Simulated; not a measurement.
# Simulated STM of Pt(110)-(1x3)-I, longbridge site, part 3 of 3

Aim: Tersoff-Hamann images and vacuum spectra of Pt(110)-(1x3)-I, longbridge site.

Plane-wave DFT, PBE, built-in PAW (the session's first sound run).

So far, work function, upper face (eV): step 2 (relaxing the slab) 4.35.

## 3. Band densities for the images (continued)

Level of this step: plane-wave DFT, PBE, built-in PAW; Tersoff-Hamann images.

Band density in the ca plane at fractional y = 0.000, with atoms of Pt and I within 0.2 Å of it.

Ten steps, logarithmic in the rise over the least value, from '0' (0.00 Å⁻³) to '9' (0.62 Å⁻³), each cell a mean:
```
46899974258888632577875310000000000000000000
34677641024665311245654210000000000000000000
12333201111222111111221100000000000000000000
01111112110000112110010000000000000000000000
01221111110111111111111000000000000000000000
13444310112443110134432100000000000000000000
35678752135785412677764210000000000000000000
36889973268888624898885310000000000000000000
36788873257887524798875310000000000000000000
24567631024674211466654210000000000000000000
12333211111232111112322100000000000000000000
01111112210000112111110000000000000000000000
11221111110111111110111000000000000000000000
23455310012443100112332100000000000000000000
35788752146776421356764210000000000000000000
47999984268888742588876310000000000000000000
46889974257888631588875311100000000000000000
24577641024664310367653112221000000000000000
11233211111121111012211222222100000000000000
00110012110000112100012212222100000000000000
01111011110000111101112212232100000000000000
12344310112332110134421122221100000000000000
35688863135776421478764211111000000000000000
46899984268888732588886311000000000000000000
```
Columns run along c (16.0 Å, from fractional 0.29 to 0.94 of the cell), rows up along a (11.8 Å). Atoms in or near the plane, at fractional coordinates: Pt at (0.35, 0.00), Pt at (0.35, 0.33), Pt at (0.35, 0.67), Pt at (0.46, 0.00), Pt at (0.46, 0.34), Pt at (0.46, 0.67), Pt at (0.58, 0.01), Pt at (0.58, 0.33), Pt at (0.57, 0.67), I at (0.66, 0.17).

Band density in the ca plane at fractional y = 0.000, with atoms of Pt and I within 0.2 Å of it.

Ten steps, logarithmic in the rise over the least value, from '0' (0.0 Å⁻³) to '9' (1.1 Å⁻³), each cell a mean:
```
46899974257887632577886421000000000000000000
24677752024675311245664310000000000000000000
12333211112232111111222100000000000000000000
01111112211001122211111000000000000000000000
11221112211111122111211000000000000000000000
13454421112443211234543100000000000000000000
35788862136776313688874210000000000000000000
36899973257887524899975310000000000000000000
35899973257887524798975310000000000000000000
24677641024665312566764210000000000000000000
12333211111232111123332100000000000000000000
01111112211001122211111000000000000000000000
11221111211111112111111000000000000000000000
23455421113443111123443210000000000000000000
35788863136776421356775310000000000000000000
46899984268888632588886421000000000000000000
46899974257887632689875321100000000000000000
34677741024664311467653122221000000000000000
12333211111221111123321222222100000000000000
01111112211001122100012212222100000000000000
11221112211001122101112212222100000000000000
23454420112332110245431122221100000000000000
35788863135776421588764212211000000000000000
46899984258888632689886321100000000000000000
```
Columns run along c (16.0 Å, from fractional 0.29 to 0.94 of the cell), rows up along a (11.8 Å). Atoms in or near the plane, at fractional coordinates: Pt at (0.35, 0.00), Pt at (0.35, 0.33), Pt at (0.35, 0.67), Pt at (0.46, 0.00), Pt at (0.46, 0.34), Pt at (0.46, 0.67), Pt at (0.58, 0.01), Pt at (0.58, 0.33), Pt at (0.57, 0.67), I at (0.66, 0.17).

By hand: a state at energy E under a flat barrier decays with κ = 0.512 √(barrier in eV) Å⁻¹. For the window at +0.1 V the mean barrier is 4.33 − (+0.05) = 4.28 eV, so κ = 1.06 Å⁻¹ for states at the zone centre; the fit gives 1.20 Å⁻¹. It is larger, as for states with momentum along the surface, which decay faster.

Over the biases and setpoints the corrugation runs from 1.4 to 2.3 Å.

## 4. The same run with other settings

A run with a changed input: it repeats the earlier run that gave the images with kpoints.mp_grid.grid from [6, 22, 1] to [2, 6, 1]; its output block differs too.

Input file input.yaml:

```yaml
crystal:
  lattice:
    - [11.76, 0.0, 0.0]
    - [0.0, 2.7718585823, 0.0]
    - [0.0, 0.0, 24.5495586338]
  atoms:
    - { symbol: Pt, position: [1.7e-09, 0.0, 0.346238404] }
    - { symbol: Pt, position: [0.3333333317, 0.0, 0.346238404] }
    - { symbol: Pt, position: [0.6666666667, 0.0, 0.346238404] }
    - { symbol: Pt, position: [0.1666666667, 0.5, 0.4026927506] }
    - { symbol: Pt, position: [0.5000000017, 0.5, 0.4026927506] }
    - { symbol: Pt, position: [0.8333333317, 0.5, 0.4026927506] }
    - { symbol: Pt, position: [-0.0020287392, 0.0, 0.4617666375] }
    - { symbol: Pt, position: [0.3353620726, 0.0, 0.4617666375] }
    - { symbol: Pt, position: [0.6666666667, 0.0, 0.4607416483] }
    - { symbol: Pt, position: [0.1666666667, 0.5, 0.5177146978] }
    - { symbol: Pt, position: [0.4945871756, 0.5, 0.5256553312] }
    - { symbol: Pt, position: [0.8387461577, 0.5, 0.5256553312] }
    - { symbol: Pt, position: [0.007508833, 0.0, 0.5786107504] }
    - { symbol: Pt, position: [0.3258245003, 0.0, 0.5786107504] }
    - { symbol: Pt, position: [0.6666666667, 0.0, 0.5712452729] }
    - { symbol: I, position: [0.1666666667, 0.0, 0.6577226796] }
kpoints:
  mp_grid: { grid: [2, 6, 1] }
hamiltonian:
  xc: pbe
scf:
  occupations: { method: fermi_dirac, width: 0.05 }
  convergence: { dr2_threshold: 1.0e-09 }
  n_extra_bands: 31
efield:
  axis: 3
  dipole_correction: true
  ramp_position: 0.97
  ramp_width: 0.06
output:
  band_densities: [{ e_range: [-0.5, 0] }, { e_range: [0, 0.5] }]
  write_potential: true
  write_density: true
  volumetric_format: npy
```

Started as:

```bash
$ dft run input.yaml --threads 4 --pin off --max-ram 12288MiB --backend cpu --events-out ev --progress --plain --runs-dir out
```

Numbers of over 12 decimals in the logs are rounded to 6 here.

What it wrote:

```text
[...]
Crystal: 16 atoms, lattice volume = 800.243 Å³
Basis set: ecut = 420 eV, 15685 PW (Γ)
Bands: 175, of which v1, the nominal top of the filled ones, is band 144 counted from 1 (143 counted from 0)
Symmetry: 4 space group operations
[...]
k-points: 8 of 12
[...]
SCF iter   1: F=—  HF=-195351.413367 eV  |F-HF|=—  |Δ(HF+E_count)|=         —  Δρ=1.23e-2  dr2=1.16e1  ethr=1.77e-3  p=0.076 e·Å  D=1.73e-2 V/Å  ΔV_dip=-0.42 eV  dr2_dipole=3.06e0  V_vac-E_F(+/−)=4.54/4.97 eV  ⟨swp⟩=7.5  Hψ=5972  notcnv=0  defer=58
[...]
SCF iter  15: F=-195351.222937 eV  HF=-195351.222937 eV  |F-HF|=6.69e-10  |Δ(HF+E_count)|=   1.43e-9  Δρ=1.36e-7  dr2=3.33e-10  ethr=1.00e-12  p=0.160 e·Å  D=3.62e-2 V/Å  ΔV_dip=-0.89 eV  dr2_dipole=9.73e-12  V_vac-E_F(+/−)=4.42/5.31 eV  ⟨swp⟩=13.9  Hψ=4813  notcnv=0
SCF 1 converged in 15 iterations: F = -195351.222937 eV  dr2 = 3.33e-10
[...]
SCF converged after 15 iterations
Free energy (F): -195351.222937 eV
[...]
Internal energy: -195351.009891 eV  (E = F + TS)
E sigma→0 (E₀):  -195351.116414 eV
Entropy (-TS):   -0.213046 eV (-13.315 meV/atom)
Fermi energy:    3.632175 eV
Dipole field:    D = 0.036212 V/Å  (p = 0.160146 e·Å, saw-weighted, corrected)
Work function:   Φ+ = 4.4210 eV   Φ− = 5.3100 eV
[...]
--- Band table (eV; the first three rows and the last of 8) ---
  k-point 0: bands = [... 140 lower, 3.4336, 3.4887, 3.4896, 3.5606, 3.5858, 3.6414, 3.6517, 3.7177, ... 27 higher]
  k-point 1: bands = [... 140 lower, 3.1829, 3.1990, 3.3796, 3.4094, 3.4639, 3.5463, 3.6116, 3.7420, ... 27 higher]
  k-point 2: bands = [... 140 lower, 3.3444, 3.3609, 3.3773, 3.4839, 3.6457, 3.7098, 3.8671, 3.9230, ... 27 higher]
  k-point 7: bands = [... 140 lower, 3.8867, 3.9595, 4.1825, 4.2158, 4.8265, 5.5808, 5.6720, 5.7000, ... 27 higher]
--- Band densities, each state counted as filled ---
  window                                       electrons  max residual (eV)  cut levels
  e_range: [-0.5, 0]                           14.166667             3.1e-6           0
  e_range: [0, 0.5]                            10.500000             1.3e-5           0
```

Run time: 53 s. Hardware: 4 threads of Arm Neoverse V1, shared host; peak memory 3.1 GiB.

```
                      quantity  this run  earlier run  difference
work function, upper face (eV)     4.421        4.330       0.091
work function, lower face (eV)     5.310        5.319     -0.0094
 dipole along the normal (e·Å)    0.1601       0.1783      -0.018
decay constant at -0.5 V (Å⁻¹)     1.194        1.211      -0.017
decay constant at +0.5 V (Å⁻¹)     1.227        1.102        0.12
```

What moves beyond 0.01 in its unit (for the dipole 0.5 % and 5e-5 e·Å): dipole along the normal (-0.0181 e·Å), decay constant at +0.5 V (+0.125 Å⁻¹), work function, upper face (+0.0911 eV) and decay constant at -0.5 V (-0.0173 Å⁻¹).

The change shows in the results, which are not taken further.

## 5. Varying the input

Another changed input: it repeats the earlier run that gave the images with scf.occupations.width from 0.05 removed and scf.occupations.method from fermi_dirac to tetrahedron_uncorrected; its output block differs too.

input.yaml, as its differences from that of step 4:

```diff
@@ -23,3 +23,3 @@
 kpoints:
-  mp_grid: { grid: [2, 6, 1] }
+  mp_grid: { grid: [6, 22, 1] }
 hamiltonian:
@@ -27,3 +27,3 @@
 scf:
-  occupations: { method: fermi_dirac, width: 0.05 }
+  occupations: { method: tetrahedron_uncorrected }
   convergence: { dr2_threshold: 1.0e-09 }
```

What it wrote:

```text
[...]
Crystal: 16 atoms, lattice volume = 800.243 Å³
Basis set: ecut = 420 eV, 15685 PW (Γ)
Bands: 175, of which v1, the nominal top of the filled ones, is band 144 counted from 1 (143 counted from 0)
Symmetry: 4 space group operations
[...]
k-points: 48 of 132
[...]
SCF iter   1: F=—  HF=-195351.185124 eV  |F-HF|=—  |Δ(HF+E_count)|=         —  Δρ=1.28e-2  dr2=1.43e1  ethr=1.77e-3  p=0.076 e·Å  D=1.73e-2 V/Å  ΔV_dip=-0.42 eV  dr2_dipole=4.28e0  V_vac-E_F(+/−)=4.54/4.97 eV  ⟨swp⟩=8.2  Hψ=36037  notcnv=0  defer=445
[...]
SCF iter  40: F=-195350.958525 eV  HF=-195350.958525 eV  |F-HF|=3.49e-10  |Δ(HF+E_count)|=  4.07e-10  Δρ=1.63e-7  dr2=8.70e-10  ethr=1.00e-12  p=0.179 e·Å  D=4.05e-2 V/Å  ΔV_dip=-0.99 eV  dr2_dipole=1.21e-11  V_vac-E_F(+/−)=4.33/5.33 eV  ⟨swp⟩=1.0  Hψ=17287  notcnv=0
SCF 1 converged in 40 iterations: F = -195350.958525 eV  dr2 = 8.70e-10
[...]
SCF converged after 40 iterations
Stability not checked: this state was not tested for a lower state beside it, because the mixer in use, unlike msr1, does not test its closes by its own steps (another_mixer; see scf.mixing.algorithm and scf.lower_state_search)
Free energy (F): -195350.958525 eV
[...]
Internal energy: -195350.958456 eV  (E = F + TS)
E sigma→0 (E₀):  -195350.958525 eV
Entropy (-TS):   -0.000069 eV (-0.004 meV/atom)
Fermi energy:    3.661689 eV
Dipole field:    D = 0.040462 V/Å  (p = 0.178939 e·Å, saw-weighted, corrected)
Work function:   Φ+ = 4.3332 eV   Φ− = 5.3265 eV
[...]
--- Band table (eV; the first three rows and the last of 48) ---
  k-point 0: bands = [... 140 lower, 3.4577, 3.5113, 3.5230, 3.5923, 3.6152, 3.6679, 3.6793, 3.7580, ... 27 higher]
  k-point 1: bands = [... 140 lower, 3.3802, 3.4090, 3.5209, 3.5730, 3.6724, 3.6898, 3.7367, 3.7560, ... 27 higher]
  k-point 2: bands = [... 140 lower, 3.3114, 3.3841, 3.4460, 3.5274, 3.5610, 3.5832, 3.6202, 3.7080, ... 27 higher]
  k-point 47: bands = [... 140 lower, 3.9132, 3.9772, 4.1709, 4.1917, 4.8386, 5.5934, 5.6837, 5.7249, ... 27 higher]
--- Band densities, each state counted as filled ---
  window                                       electrons  max residual (eV)  cut levels
  e_range: [-0.5, 0]                           14.772727             1.2e-6           0
  e_range: [0, 0.5]                            10.287879             2.0e-6           0
```

Elapsed: 11 min, on 4 threads; peak memory 7.3 GiB; 44 min of CPU time.

Numbers from this step:

- work function, upper face: 4.333 eV
- work function, lower face: 5.327 eV
- dipole along the normal: 0.1789 e·Å
- step between the vacuum levels: -0.9933 eV

```
                      quantity  this run  earlier run  difference
work function, upper face (eV)     4.333        4.330      0.0033
work function, lower face (eV)     5.327        5.319      0.0071
 dipole along the normal (e·Å)    0.1789       0.1783      6.9e-4
decay constant at -0.5 V (Å⁻¹)     1.211        1.211      4.6e-4
decay constant at +0.5 V (Å⁻¹)     1.102        1.102      3.5e-4
```

Nothing in the table moves by 0.01 in its unit (for the dipole 0.5 % and 5e-5 e·Å). The run took 40 SCF cycles against 14.

## 6. Results

| Property | Result |
| --- | --- |
| work function | 4.33 eV |
| filled states, sample bias -0.1 V, setpoint the mean density at 4 Å | corrugation 1.4 Å, highest over I |
| filled states, sample bias -0.5 V, setpoint the mean density at 4 Å | corrugation 1.7 Å, highest over I |
| filled states, sample bias -1 V, setpoint the mean density at 4 Å | corrugation 1.8 Å, highest over I |
| empty states, sample bias +0.1 V, setpoint the mean density at 4 Å | corrugation 1.6 Å, highest over I |
| empty states, sample bias +0.5 V, setpoint the mean density at 4 Å | corrugation 2.1 Å, highest over I |
| empty states, sample bias +1 V, setpoint the mean density at 4 Å | corrugation 2.3 Å, highest over I |

The bright spots lie over I in the filled states and over I in the empty states, with corrugations from 1.4 to 2.3 Å. Between 3 and 5 Å the density falls as exp(−2κz) with κ from 1.07 to 1.22 Å⁻¹, so the current drops by a factor of 8.4 to 11 per ångström. Windows of 0.1 eV or less hold few states of the mesh, so their images are sensitive to sampling. The Tersoff-Hamann model takes an s-wave tip and leaves out forces between tip and sample. Images nearer than 3 Å are at the edge of what it can describe. The in-plane cell was held at the value typed in, not relaxed. Spin-orbit coupling is left out, which matters for the bands of elements this heavy.

[Logs are printed without paths, hosts, clocks, repeated set-up lines and the standing remarks that a program may print on its own settings, such as how far it seeks lower states.]

[Hosts, paths, dates, database ids (printed as entryN), source tags and the programs' standing remarks are cut or masked in the printed files.]
